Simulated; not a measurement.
# Offsets and T(E) for GeI2/CdI2, part 4 of 4

Wanted: offsets, T(E) and decay with thickness for GeI2/CdI2. The lead is GeI2 1T layers and the layer set into it CdI2 1T layers, on a common net of side 4.25 Å (+0.0 % and -0.7 % against typed lattice constants near PBE's). Layer spacings come from each crystal relaxed along the normal on that net, and the joins take the mean spacing. The first steps treat the bulk crystals alone.

PBE+D3(BJ) DFT, plane waves, PAW files (the session's first sound run).

So far. Step 10 (Relaxation): The largest force component on a free atom ends at 0.0051 eV/Å. Step 11 (T(E) with relaxed joins, stack GeI2 12 / CdI2 6 …): At the listed wavevectors the lead's channels close after -0.03 eV and open again at +1.93 eV (grid energies). At +2.13 eV, 0.2 eV over the upper of these grid energies, the mean transmission is 0.078, and at -0.23 eV it is 0.052. In the worse lead the potential repeats within 4 meV, which the program lets pass.

## Step 12: Band offsets on the relaxed joins

This step: Band offsets by the line-up of averaged potentials, PBE DFT, plane waves, PAW files.

The spacings at the joins set the interface dipole, so the alignment is repeated on the relaxed stack.

The input, align.yaml:

```yaml
offset:
  left: { bulk: { run: GeI2.run }, window: [7.375, 16.45], period: 6.8011 }
  right: { bulk: { run: CdI2.run }, window: [28.92, 35.741], period: 6.8203 }
  interface: { run: relaxed.run, axis: 3 }
```

Launch:

```console
> dft align-bands align.yaml -- --threads 4 --pin off
```

Numbers of over 12 decimals in the logs are rounded to 6 here.

The program printed:

```text
valence offset -0.484 eV, conduction offset -0.080 eV (right less left)
[...]
line-up +0.0303 eV
```

Wall time 0.07 s (4 threads of Arm Neoverse V2, shared host).

The valence offset is -0.48 eV. Inside the windows the averaged potential varies by 0.002 eV at most, within the program's limit of 0.03 eV. By hand: the valence edge lies -0.029 eV from the mean potential in the first crystal and -0.543 eV in the second, and the means differ by +0.030 eV across the join, so the offset is (-0.543) − (-0.029) + (+0.030) = -0.484 eV.

## Step 13: The same cell, other settings

This step: PBE DFT, plane waves, PAW files; ballistic transmission by layer matching, the first crystal as both leads; changed: output.transmission.temperature = 77.0, output.transmission.e_range = [-0.1, 0.1], output.transmission.de = 0.05.

System of this step: GeI2 (12) / CdI2 (3). The cell holds 15 atoms: 10 I, 4 Ge and 1 Cd. Its edges and angles: a = 4.250 Å, b = 4.250 Å, c = 34.025 Å, α = 90.0°, β = 90.0°, γ = 120.0°. Regions: 0: GeI2, 12 atoms (8 I and 4 Ge); 1: CdI2, 3 atoms (2 I and 1 Cd). The structure's axis is c.

This run repeats an earlier one, its twin (the barrier run, GeI2 12 / CdI2 3), with three settings changed (output.transmission.e_range, output.transmission.de, output.transmission.temperature; files written aside). It is meant to test what the energy window and step decide and how the leads' temperature enters. Where the input is shown as a difference, that is against the step before, not the twin.

The input, input.yaml:

```yaml
crystal:
  lattice:
    - [4.25, 0.0, 0.0]
    - [-2.125, 3.6806079661, 0.0]
    - [0.0, 0.0, 34.0247726282]
  atoms:
    - { symbol: I, position: [0.3333333333, 0.6666666667, 0.0] }
    - { symbol: Ge, position: [0.0, 0.0, 0.0510955801] }
    - { symbol: I, position: [0.6666666667, 0.3333333333, 0.1021911603] }
    - { symbol: I, position: [0.3333333333, 0.6666666667, 0.1998873208] }
    - { symbol: Ge, position: [0.0, 0.0, 0.2509829009] }
    - { symbol: I, position: [0.6666666667, 0.3333333333, 0.3020784811] }
    - { symbol: I, position: [0.3333333333, 0.6666666667, 0.3997746416] }
    - { symbol: Ge, position: [0.0, 0.0, 0.4508702217] }
    - { symbol: I, position: [0.6666666667, 0.3333333333, 0.5019658019] }
    - { symbol: I, position: [0.3333333333, 0.6666666667, 0.5996619624] }
    - { symbol: Ge, position: [0.0, 0.0, 0.6507575425] }
    - { symbol: I, position: [0.6666666667, 0.3333333333, 0.7018531227] }
    - { symbol: I, position: [0.3333333333, 0.6666666667, 0.80017652] }
    - { symbol: Cd, position: [0.0, 0.0, 0.8509265613] }
    - { symbol: I, position: [0.6666666667, 0.3333333333, 0.9016766026] }
kpoints:
  mp_grid: { grid: [8, 8, 1] }
scf:
  occupations: { method: fixed }
  max_iter: 120
hamiltonian:
  xc: pbe
output:
  eigenvalues: true
  transmission:
    leads: [[4, 7]]
    kpoints: [[0.0, 0.0], [0.0, 0.1693]]
    e_range: [-0.1, 0.1]
    de: 0.05
    temperature: 77.0
  write_potential: true
  write_density: true
  volumetric_format: npy
```

Launch:

```console
> dft run input.yaml --threads 4 --pin off --max-ram 10240MiB --backend cpu --events-out ev --progress --plain --runs-dir out
```

The program printed:

```text
[...]
Crystal: 15 atoms, lattice volume = 532.235 Å³
Basis set: ecut = 420 eV, 10379 PW (Γ)
Bands: 148, of which v1, the nominal top of the filled ones, is band 123 counted from 1 (122 counted from 0)
Symmetry: 12 space group operations
[...]
k-points: 10 of 64
[...]
SCF iter   1: F=—  HF=-100569.181574 eV  |F-HF|=—  |Δ(HF+E_count)|=         —  Δρ=7.43e-4  dr2=1.03e-2  ethr=1.77e-3  ⟨swp⟩=5.0  Hψ=4553  notcnv=0  defer=221
[...]
SCF iter   8: F=-100569.182688 eV  HF=-100569.182688 eV  |F-HF|=4.37e-8  |Δ(HF+E_count)|=   3.45e-7  Δρ=3.03e-6  dr2=5.81e-8  ethr=4.07e-11  ⟨swp⟩=13.7  Hψ=8282  notcnv=0
SCF 1 converged in 8 iterations: F = -100569.182688 eV  dr2 = 5.81e-8
[...]
transmission: 18 of 86 steps passed
transmission: 26 of 86 steps passed
[...]
transmission: 86 of 86 steps passed
SCF converged after 8 iterations
Free energy (F): -100569.182688 eV
[...]
Internal energy: -100569.182688 eV  (E = F + TS)
E sigma→0 (E₀):  -100569.182688 eV
Fermi energy:    5.942053 eV
[...]
--- Band table (eV; the first three rows and the last of 10) ---
  k-point 0: bands = [... 119 lower, 5.3992, 5.5855, 5.6929, 5.9093, 7.8688, 7.9640, 7.9985, 8.1145, ... 21 higher]
  k-point 1: bands = [... 119 lower, 5.7503, 5.8215, 5.8920, 5.9421, 8.2122, 8.3111, 8.3569, 8.5057, ... 21 higher]
  k-point 2: bands = [... 119 lower, 5.3917, 5.5172, 5.7030, 5.8106, 8.3915, 8.5199, 8.6550, 8.8082, ... 21 higher]
  k-point 9: bands = [... 119 lower, 5.3186, 5.4805, 5.6154, 5.7475, 8.4171, 9.0140, 9.1461, 9.2455, ... 21 higher]
--- Transmission ---
  basis      : 139 plane waves across, 43 finite elements along
  points     : 2, as listed
[...]
channels       : 0.000000e0 a spin
[...]
slowest decay  : 0.1168 /Å at (0.0000, 0.1693)
  junction   : crystal 0 to crystal 0, 11.94 to 39.16 Å
    transmission   : 0.000000e0 a spin
[...]
```

It took 16 s on 4 threads; peak memory 1.9 GiB.

Numbers from this step:

* free energy: -100569.1827 eV
* Fermi energy: 5.942 eV
* gap on the k-mesh: 1.927 eV

One spin. The transmission, mean over the listed wavevectors by energy, zero at the highest filled level on the SCF mesh:

| energy (eV) | transmission, mean over the listed wavevectors |
| --- | --- |
| -0.1000 | 0.126 |
| -0.0500 | 0.0738 |
| 0.0000 | 0.0147 |
| 0.0500 | 0 |
| 0.1000 | 0 |

The transmission at the highest filled level on the SCF mesh comes to 0.0147.

## Step 14: Results

```
valence-band offset (barrier less lead)    : -0.484 eV
conduction-band offset (barrier less lead) : -0.0802 eV
valence-band offset, relaxed joins         : -0.484 eV
conduction-band offset, relaxed joins      : -0.0802 eV
```

In words: On joins as laid the valence offset is -0.48 eV and the conduction offset -0.08 eV. The gaps are staggered (type II): the layer blocks holes and collects electrons. Relaxing the joins leaves the cell's gap unchanged within 5 meV. The offsets join the lowest edges, whatever their valley, so carriers of one wavevector can meet a higher barrier. On relaxed joins the offsets are -0.48 and -0.08 eV, of the same type. A semilocal functional narrows gaps, and that error enters the offsets. The transmission is the mean over the listed wavevectors alone, without spin-orbit coupling.

[Logs are printed without paths, hosts, clocks, repeated set-up lines and the standing remarks that a program may print on its own settings, such as how far it seeks lower states.]

[Hosts, paths, dates, database ids (printed as entryN), source tags and the programs' standing remarks are cut or masked in the printed files.]
